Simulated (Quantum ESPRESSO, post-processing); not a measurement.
# KTaO3, cubic perovskite type, strained in the (001) plane: a series in biaxial strain in the plane, part 6 of 6

What law, if any, do the results for KTaO3, cubic perovskite type, strained in the (001) plane follow against biaxial strain in the plane?

Quantum ESPRESSO 7.5; plane-wave DFT, PBE, JTH PAW pseudopotentials.

So far. Step 6 (Variable-cell relaxation, -3 %):  The last row is no step: it is a fresh SCF in the final cell with a new plane-wave basis, -2 meV from the row before. Step 9 (Relaxing cell and ions, 3 %):  The last row is no step: it is a fresh SCF in the final cell with a new plane-wave basis, +2 meV from the row before.

## Step 12: Relaxing cell and ions, 4 %

Contents of m8.relax.in:

```
&control
  prefix = 'm8.relax'
  outdir = './out'
  pseudo_dir = './pseudo'
  nstep = 40
  forc_conv_thr = 0.001
  calculation = 'vc-relax'
/
&system
  ibrav = 0
  nat = 5
  ntyp = 3
  ecutwfc = 56
  ecutrho = 448
  occupations = 'fixed'
/
&electrons
  conv_thr = 1e-10
  mixing_beta = 0.6
  electron_maxstep = 120
/
&ions
/
&cell
  cell_dofree = 'z'
  press_conv_thr = 0.3
/
ATOMIC_SPECIES
  K   39.0983  K.GGA_PBE-JTH.UPF
  O   15.9990  O.GGA_PBE-JTH.UPF
  Ta  180.9479  Ta.GGA_PBE-JTH.UPF
CELL_PARAMETERS angstrom
  4.18044867448000 0.00000000000000 0.00000000000000
  0.00000000000000 4.18044867448000 0.00000000000000
  0.00000000000000 0.00000000000000 4.01966218700000
ATOMIC_POSITIONS crystal
  K   0.000000000000 0.000000000000 0.000000000000
  O   0.500000000000 0.500000000000 0.000000000000
  Ta  0.500000000000 0.500000000000 0.500000000000
  O   0.500000000000 0.000000000000 0.500000000000
  O   0.000000000000 0.500000000000 0.500000000000
K_POINTS automatic
  6 6 6 0 0 0
```

On the command line:

```
$ OMP_NUM_THREADS=1 mpirun -n 4 pw.x -nk 4 -in m8.relax.in > m8.relax.out
```

Output:

```text
[banner, memory and clock lines left out]
Program PWSCF v.7.5 starts
[...]
Message from routine setup:
[...]
number of electrons       =        40.00
     number of Kohn-Sham states=           20
     kinetic-energy cutoff     =      56.0000  Ry
     charge density cutoff     =     448.0000  Ry
[...]
number of k points=    40
[...]
Dense  grid:    75955 G-vectors     FFT dimensions: (  54,  54,  54)
[...]
Starting wfcs are   55 randomized atomic wfcs
[...]
estimated scf accuracy    <       1.93101787 Ry
[...]
estimated scf accuracy    <       3.58713439 Ry
[...]
estimated scf accuracy    <       0.03727253 Ry
[...]
estimated scf accuracy    <       0.02861099 Ry
[...]
estimated scf accuracy    <       0.00433236 Ry
[...]
estimated scf accuracy    <       0.00603854 Ry
[...]
estimated scf accuracy    <       0.00028722 Ry
[...]
estimated scf accuracy    <       0.00040298 Ry
[...]
estimated scf accuracy    <       0.00003142 Ry
[...]
estimated scf accuracy    <       0.00008059 Ry
[...]
estimated scf accuracy    <       0.00000350 Ry
[...]
estimated scf accuracy    <       0.00000003 Ry
[...]
estimated scf accuracy    <          5.3E-09 Ry
[...]
estimated scf accuracy    <       0.00000005 Ry
[...]
estimated scf accuracy    <          6.2E-10 Ry
[...]
highest occupied level (ev):     7.4327
!    total energy              =    -965.67738539 Ry
[...]
estimated scf accuracy    <          9.5E-11 Ry
[...]
one-electron contribution =     -76.77949484 Ry
     hartree contribution      =      61.55063901 Ry
     xc contribution           =     -56.78371550 Ry
     ewald contribution        =    -200.35722845 Ry
[...]
convergence has been achieved in  16 iterations
[...]
Total force =     0.000000     Total SCF correction =     0.000000
[...]
estimated scf accuracy    <       0.00012291 Ry
[...]
estimated scf accuracy    <       0.00011956 Ry
[...]
estimated scf accuracy    <       0.00000367 Ry
[...]
estimated scf accuracy    <       0.00000200 Ry
[...]
estimated scf accuracy    <       0.00000081 Ry
[...]
estimated scf accuracy    <       0.00000064 Ry
[...]
estimated scf accuracy    <       0.00000006 Ry
[...]
estimated scf accuracy    <       0.00000005 Ry
[...]
estimated scf accuracy    <          3.2E-09 Ry
[...]
estimated scf accuracy    <          3.6E-09 Ry
[...]
estimated scf accuracy    <          2.3E-10 Ry
[...]
highest occupied level (ev):     7.5518
!    total energy              =    -965.67838041 Ry
[...]
estimated scf accuracy    <          8.8E-11 Ry
[...]
one-electron contribution =     -75.97743412 Ry
     hartree contribution      =      61.33078695 Ry
     xc contribution           =     -56.81320304 Ry
     ewald contribution        =    -200.90987283 Ry
[...]
convergence has been achieved in  12 iterations
[...]
Total force =     0.000000     Total SCF correction =     0.000000
[...]
estimated scf accuracy    <       0.00004068 Ry
[...]
estimated scf accuracy    <       0.00006493 Ry
[...]
estimated scf accuracy    <       0.00000170 Ry
[...]
estimated scf accuracy    <       0.00000075 Ry
[...]
estimated scf accuracy    <       0.00000019 Ry
[...]
estimated scf accuracy    <       0.00000016 Ry
[...]
estimated scf accuracy    <       0.00000002 Ry
[...]
estimated scf accuracy    <          6.4E-09 Ry
[...]
estimated scf accuracy    <          1.9E-09 Ry
[...]
estimated scf accuracy    <          2.3E-10 Ry
[...]
estimated scf accuracy    <          8.6E-11 Ry
[...]
highest occupied level (ev):     7.6128
!    total energy              =    -965.67849825 Ry
[...]
estimated scf accuracy    <          3.1E-13 Ry
[...]
one-electron contribution =     -75.57250649 Ry
     hartree contribution      =      61.22151066 Ry
     xc contribution           =     -56.82859226 Ry
     ewald contribution        =    -201.18964741 Ry
[...]
convergence has been achieved in  12 iterations
[...]
Total force =     0.000000     Total SCF correction =     0.000000
[...]
estimated scf accuracy    <       0.00000019 Ry
[...]
estimated scf accuracy    <       0.00000027 Ry
[...]
estimated scf accuracy    <          6.6E-09 Ry
[...]
estimated scf accuracy    <          3.7E-09 Ry
[...]
estimated scf accuracy    <          9.0E-10 Ry
[...]
estimated scf accuracy    <          9.9E-10 Ry
[...]
estimated scf accuracy    <          1.0E-10 Ry
[...]
estimated scf accuracy    <          4.7E-11 Ry
[...]
estimated scf accuracy    <          1.1E-11 Ry
[...]
highest occupied level (ev):     7.6085
!    total energy              =    -965.67849890 Ry
[...]
estimated scf accuracy    <          6.3E-13 Ry
[...]
one-electron contribution =     -75.60087176 Ry
     hartree contribution      =      61.22912781 Ry
     xc contribution           =     -56.82750300 Ry
     ewald contribution        =    -201.17003252 Ry
[...]
convergence has been achieved in  10 iterations
[...]
Total force =     0.000000     Total SCF correction =     0.000000
[...]
number of electrons       =        40.00
     number of Kohn-Sham states=           20
     kinetic-energy cutoff     =      56.0000  Ry
     charge density cutoff     =     448.0000  Ry
[...]
number of k points=    40
[...]
Dense  grid:    75035 G-vectors     FFT dimensions: (  54,  54,  54)
[...]
Starting wfcs are   55 randomized atomic wfcs
[...]
estimated scf accuracy    <       1.78709169 Ry
[...]
estimated scf accuracy    <       2.79870501 Ry
[...]
estimated scf accuracy    <       0.03108739 Ry
[...]
estimated scf accuracy    <       0.02292923 Ry
[...]
estimated scf accuracy    <       0.00210509 Ry
[...]
estimated scf accuracy    <       0.00273749 Ry
[...]
estimated scf accuracy    <       0.00006178 Ry
[...]
estimated scf accuracy    <       0.00016887 Ry
[...]
estimated scf accuracy    <       0.00008971 Ry
[...]
estimated scf accuracy    <       0.00001416 Ry
[...]
estimated scf accuracy    <       0.00000861 Ry
[...]
estimated scf accuracy    <       0.00000844 Ry
[...]
estimated scf accuracy    <       0.00000759 Ry
[...]
estimated scf accuracy    <       0.00000194 Ry
[...]
estimated scf accuracy    <       0.00000021 Ry
[...]
estimated scf accuracy    <       0.00000005 Ry
[...]
estimated scf accuracy    <       0.00000011 Ry
[...]
estimated scf accuracy    <       0.00000842 Ry
[...]
estimated scf accuracy    <       0.00000119 Ry
[...]
estimated scf accuracy    <       0.00000133 Ry
[...]
estimated scf accuracy    <       0.00000085 Ry
[...]
estimated scf accuracy    <       0.00000010 Ry
[...]
estimated scf accuracy    <       0.00000010 Ry
[...]
estimated scf accuracy    <       0.00000001 Ry
[...]
estimated scf accuracy    <          6.2E-09 Ry
[...]
estimated scf accuracy    <          9.2E-10 Ry
[...]
estimated scf accuracy    <          2.8E-10 Ry
[...]
estimated scf accuracy    <          4.0E-11 Ry
[...]
estimated scf accuracy    <          2.7E-11 Ry
[...]
highest occupied level (ev):     7.6084
!    total energy              =    -965.67831835 Ry
[...]
estimated scf accuracy    <          9.4E-13 Ry
[...]
one-electron contribution =     -75.60064605 Ry
     hartree contribution      =      61.22902076 Ry
     xc contribution           =     -56.82743909 Ry
     ewald contribution        =    -201.17003252 Ry
[...]
convergence has been achieved in  30 iterations
[...]
Total force =     0.000000     Total SCF correction =     0.000000
[...]
```

The job ended after 98 s (4 MPI ranks of Intel Xeon Platinum 8559C (Emerald Rapids), shared host; peak memory 0.71 GiB).

Relaxation path:

```tsv
step	energy less that of the first step (eV)	largest force (eV/Å)	volume (Å³)
1	0.0000	0.0000	70.25
2	-0.0135	0.0000	69.63
3	-0.0151	0.0000	69.31
4	-0.0152	0.0000	69.34
5	-0.0127	0.0000	69.34
```

```tsv
conventional cell, symmetrised	before	after	change
a (Å)	4.180	4.180	-0.0 %
b (Å)	4.180	4.180	-0.0 %
c (Å)	4.020	3.967	-1.3 %
volume (Å³/atom)	14.05	13.87	-1.3 %
```

Final coordinates:

```xyz
5
Lattice="4.1804 0.0000 0.0000 0.0000 4.1804 0.0000 0.0000 0.0000 3.9675" Properties=species:S:1:pos:R:3 pbc="T T T"
K     0.0000    0.0000    0.0000
O     2.0902    2.0902    0.0000
Ta    2.0902    2.0902    1.9837
O     2.0902    0.0000    1.9837
O     0.0000    2.0902    1.9837
```

 The last row is no step: it is a fresh SCF in the final cell with a new plane-wave basis, +2 meV from the row before.

Read from the output:

| Item | Value |
| --- | --- |
| free energy | -13138.7229 eV |
| valence top, on the run's zero | 7.608 eV |

## Step 13: Self-consistent run, 4 %

Contents of m8.scf.in:

```
&control
  prefix = 'm8.scf'
  outdir = './out'
  pseudo_dir = './pseudo'
  calculation = 'scf'
  tprnfor = .true.
/
&system
  ibrav = 0
  nat = 5
  ntyp = 3
  ecutwfc = 45
  ecutrho = 360
  occupations = 'fixed'
  nbnd = 24
/
&electrons
  conv_thr = 1e-09
  mixing_beta = 0.6
  electron_maxstep = 120
/
ATOMIC_SPECIES
  K   39.0983  K.GGA_PBE-JTH.UPF
  O   15.9990  O.GGA_PBE-JTH.UPF
  Ta  180.9479  Ta.GGA_PBE-JTH.UPF
CELL_PARAMETERS angstrom
  4.18044867400000 0.00000000000000 0.00000000000000
  0.00000000000000 4.18044867400000 0.00000000000000
  0.00000000000000 0.00000000000000 3.96746455200000
ATOMIC_POSITIONS crystal
  K   0.000000000000 0.000000000000 0.000000000000
  O   0.500000000000 0.500000000000 0.000000000000
  Ta  0.500000000000 0.500000000000 0.500000000000
  O   0.500000000000 0.000000000000 0.500000000000
  O   0.000000000000 0.500000000000 0.500000000000
K_POINTS automatic
  6 6 6 0 0 0
```

On the command line:

```
$ OMP_NUM_THREADS=1 mpirun -n 4 pw.x -nk 4 -in m8.scf.in > m8.scf.out
```

Output:

```text
[banner, memory and clock lines left out]
Program PWSCF v.7.5 starts
[...]
Message from routine setup:
[...]
number of electrons       =        40.00
     number of Kohn-Sham states=           24
     kinetic-energy cutoff     =      45.0000  Ry
     charge density cutoff     =     360.0000  Ry
[...]
number of k points=    40
[...]
Dense  grid:    53857 G-vectors     FFT dimensions: (  48,  48,  45)
[...]
Starting wfcs are   55 randomized atomic wfcs
[...]
estimated scf accuracy    <       1.90063219 Ry
[...]
estimated scf accuracy    <       4.41077139 Ry
[...]
estimated scf accuracy    <       0.11458027 Ry
[...]
estimated scf accuracy    <       0.05198090 Ry
[...]
estimated scf accuracy    <       0.01158633 Ry
[...]
estimated scf accuracy    <       0.00526470 Ry
[...]
estimated scf accuracy    <       0.00112463 Ry
[...]
estimated scf accuracy    <       0.00023192 Ry
[...]
estimated scf accuracy    <       0.00000481 Ry
[...]
estimated scf accuracy    <       0.00000298 Ry
[...]
estimated scf accuracy    <       0.00000311 Ry
[...]
estimated scf accuracy    <       0.00001848 Ry
[...]
estimated scf accuracy    <       0.00002252 Ry
[...]
estimated scf accuracy    <       0.00002199 Ry
[...]
estimated scf accuracy    <       0.00001895 Ry
[...]
estimated scf accuracy    <       0.00000260 Ry
[...]
estimated scf accuracy    <       0.00000853 Ry
[...]
estimated scf accuracy    <       0.00000100 Ry
[...]
estimated scf accuracy    <          4.1E-09 Ry
[...]
estimated scf accuracy    <          1.6E-09 Ry
[...]
highest occupied, lowest unoccupied level (ev):     7.6096    9.4896
!    total energy              =    -965.67443441 Ry
[...]
estimated scf accuracy    <          7.4E-10 Ry
[...]
one-electron contribution =     -75.59590101 Ry
     hartree contribution      =      61.22717548 Ry
     xc contribution           =     -56.82586468 Ry
     ewald contribution        =    -201.17003254 Ry
[...]
convergence has been achieved in  21 iterations
[...]
Total force =     0.000000     Total SCF correction =     0.000000
[...]
```

Run time: 19 s. Hardware: 4 MPI ranks; peak memory 0.44 GiB; 76 s of CPU time.

Numbers from this step:

| Property | Result |
| --- | --- |
| free energy | -13138.6700 eV |
| valence top, on the run's zero | 7.610 eV |
| conduction bottom, on the run's zero | 9.490 eV |
| gap by band count | 1.880 eV |

## Step 14: Complex band structure, 4 %

Contents of m8.cbs.in:

```
&inputcond
  outdir = './out'
  prefixl = 'm8.scf'
  band_file = 'm8.cbs'
  ikind = 0
  ewind = 4.0
  epsproj = 1e-05
  nz1 = 7
  energy0 = 4.5
  denergy = -0.1
/
3
  0.00000000 0.00000000 1.00000000
  0.50000000 0.00000000 1.00000000
  0.50000000 0.50000000 1.00000000
56
```

On the command line:

```
$ OMP_NUM_THREADS=1 mpirun -n 4 pwcond.x -in m8.cbs.in > m8.cbs.out
```

Output:

```text
[banner, memory and clock lines left out]
Program PWCOND v.7.5 starts
[citation notice left out]

[...]
./out/m8.scf.save/
     file K.GGA_PBE-JTH.UPF: wavefunction(s)  3S 4S 3P 4P 0D renormalized
     file O.GGA_PBE-JTH.UPF: wavefunction(s)  0S 2P 0P renormalized
     file Ta.GGA_PBE-JTH.UPF: wavefunction(s)  5S 6S 5P 6P 5D 0D renormalized

     IMPORTANT: XC functional enforced from input :
     Exchange-correlation= PBE
                           (   1   4   3   4   0   0   0)
     Any further DFT definition will be discarded
[...]
Right moving states:
   k1(2pi/a)   k2(2pi/a)   E-Ef (eV)
   0.1798786  -0.0000000  -0.9000000
   0.1798786  -0.0000000  -0.9000000
 Left moving states:
   k1(2pi/a)   k2(2pi/a)   E-Ef (eV)
  -0.1798786  -0.0000000  -0.9000000
  -0.1798786  -0.0000000  -0.9000000

---  E-Ef =   -1.0000000  k =    0.5000000   0.5000000
---  ie =         56  ik =          3
 Nchannels of the left tip =            2
 Right moving states:
   k1(2pi/a)   k2(2pi/a)   E-Ef (eV)
   0.1604841  -0.0000000  -1.0000000
   0.1604841  -0.0000000  -1.0000000
 Left moving states:
   k1(2pi/a)   k2(2pi/a)   E-Ef (eV)
  -0.1604841  -0.0000000  -1.0000000
  -0.1604841  -0.0000000  -1.0000000

[...]
```

Wall time 2.3 min (4 MPI ranks); peak memory 0.34 GiB; 9.3 min of CPU time.

K across = (0, 0) in the cell's reciprocal vectors; values within 0.0025 1/Å of each other count once, columns are sorted by size at each energy, a dash where no further value was kept. Table of Im kz of the slowest decaying states by energy, zero at the highest filled level of the SCF mesh:

```tsv
energy (eV)	decay 1 (Å⁻¹)	decay 2 (Å⁻¹)	decay 3 (Å⁻¹)
-1.00	0.113	0.382	0.601
-0.90	0.152	0.4	0.445
-0.70	0.204	0.232	0.432
-0.60	0.064	0.155	0.285
-0.40	0.137	0.212	0.383
-0.30	0.158	0.223	0.417
-0.10	0.189	0.237	0.47
0.00	0.2	0.241	0.492
0.20	0.219	0.246	0.527
0.30	0.227	0.246	0.533
0.50	0.241	0.244	0.544
0.60	0.241	0.247	0.549
0.80	0.233	0.257	0.557
0.90	0.227	0.261	0.56
1.10	0.212	0.269	0.564
1.20	0.203	0.272	0.566
1.40	0.179	0.278	0.568
1.50	0.165	0.28	0.569
1.70	0.126	0.284	0.484
1.80	0.099	0.286	0.343
2.00	0.289	0.566	0.652
2.10	0.282	0.289	0.564
2.30	0.291	0.512	0.559
2.40	0.291	0.557	0.571
2.60	0.292	0.55	0.652
2.70	0.292	0.546	0.658
2.90	0.291	0.537	0.657
3.00	0.29	0.532	0.656
3.20	0.288	0.521	0.653
3.30	0.287	0.515	0.652
3.50	0.284	0.5	0.647
3.60	0.282	0.493	0.645
3.80	0.277	0.476	0.639
3.90	0.275	0.466	0.636
4.10	0.269	0.445	0.628
4.20	0.265	0.434	0.623
4.40	0.258	0.409	0.613
4.50	0.253	0.394	0.607
```

## Step 15: The series side by side

The series in one table, energies over the lowest:

```tsv
biaxial strain in the plane	energy (eV)	gap on the mesh (eV)	peak of the slowest decay at Γ (1/Å)	energy of that peak over the valence top (eV)	peak of the slowest decay at (1/2, 0) (1/Å)	peak of the slowest decay at (1/2, 1/2) (1/Å)
-4 %	0.3609	2.203	0.243	0.9	0.268	-
-3 %	0.1983	2.189	0.243	0.9	0.266	-
-2 %	0.0872	2.172	0.242	0.8	0.265	-
-1 %	0.0227	2.152	0.244	0.8	0.264	-
0 %	0.0000	2.129	0.243	0.8	0.262	-
1 %	0.0151	2.067	0.243	0.7	0.261	-
2 %	0.0639	2.005	0.242	0.7	0.26	-
3 %	0.1433	1.942	0.243	0.6	0.258	0.317
4 %	0.2501	1.88	0.241	0.5	0.257	0.317
```

## Step 16: Worked from the printed numbers

Within ±2 % E = 188.9 eV × ε². With E = V M ε² for equal strain along both axes, M = 188.9/64.95 Å³ × 160.2 = 466 GPa.

## Step 17: Results

| Item | Value |
| --- | --- |
| gap on the mesh, at -4 % and at 4 % | 2.20, 1.88 eV |
| peak of the slowest decay at Γ, at -4 % and at 4 % | 0.24, 0.24 1/Å |
| energy of that peak over the valence top, at -4 % and at 4 % | 0.90, 0.50 eV |
| peak of the slowest decay at (1/2, 0), at -4 % and at 4 % | 0.27, 0.26 1/Å |
| biaxial modulus, with c free | 466 GPa |

In words: The series holds 9 members (PBE, JTH PAW). From -4 % to 4 % the gap on the mesh falls from 2.20 to 1.88 eV. From -4 % to 4 % the peak of the slowest decay at Γ stays within 0.003 1/Å. From -4 % to 4 % the energy of that peak over the valence top falls from 0.90 to 0.50 eV. From -4 % to 4 % the peak of the slowest decay at (1/2, 0) falls from 0.27 to 0.26 1/Å. Atoms keep their symmetric sites, so polar or tilted distortions are left out; semilocal gaps and decay constants are too small; no spin-orbit coupling; three points across.

[Logs are printed without paths, hosts, clocks, repeated set-up lines and the standing remarks that a program may print on its own settings, such as how far it seeks lower states.]

[Hosts, paths, dates, database ids (printed as entryN), source tags and the programs' standing remarks are cut or masked in the printed files.]

[Maps of the electrostatic potential energy from the unnamed code leave out the sawtooth potential of an applied field or a dipole correction, so their vacuum need not be flat; planar profiles and work functions include it.]
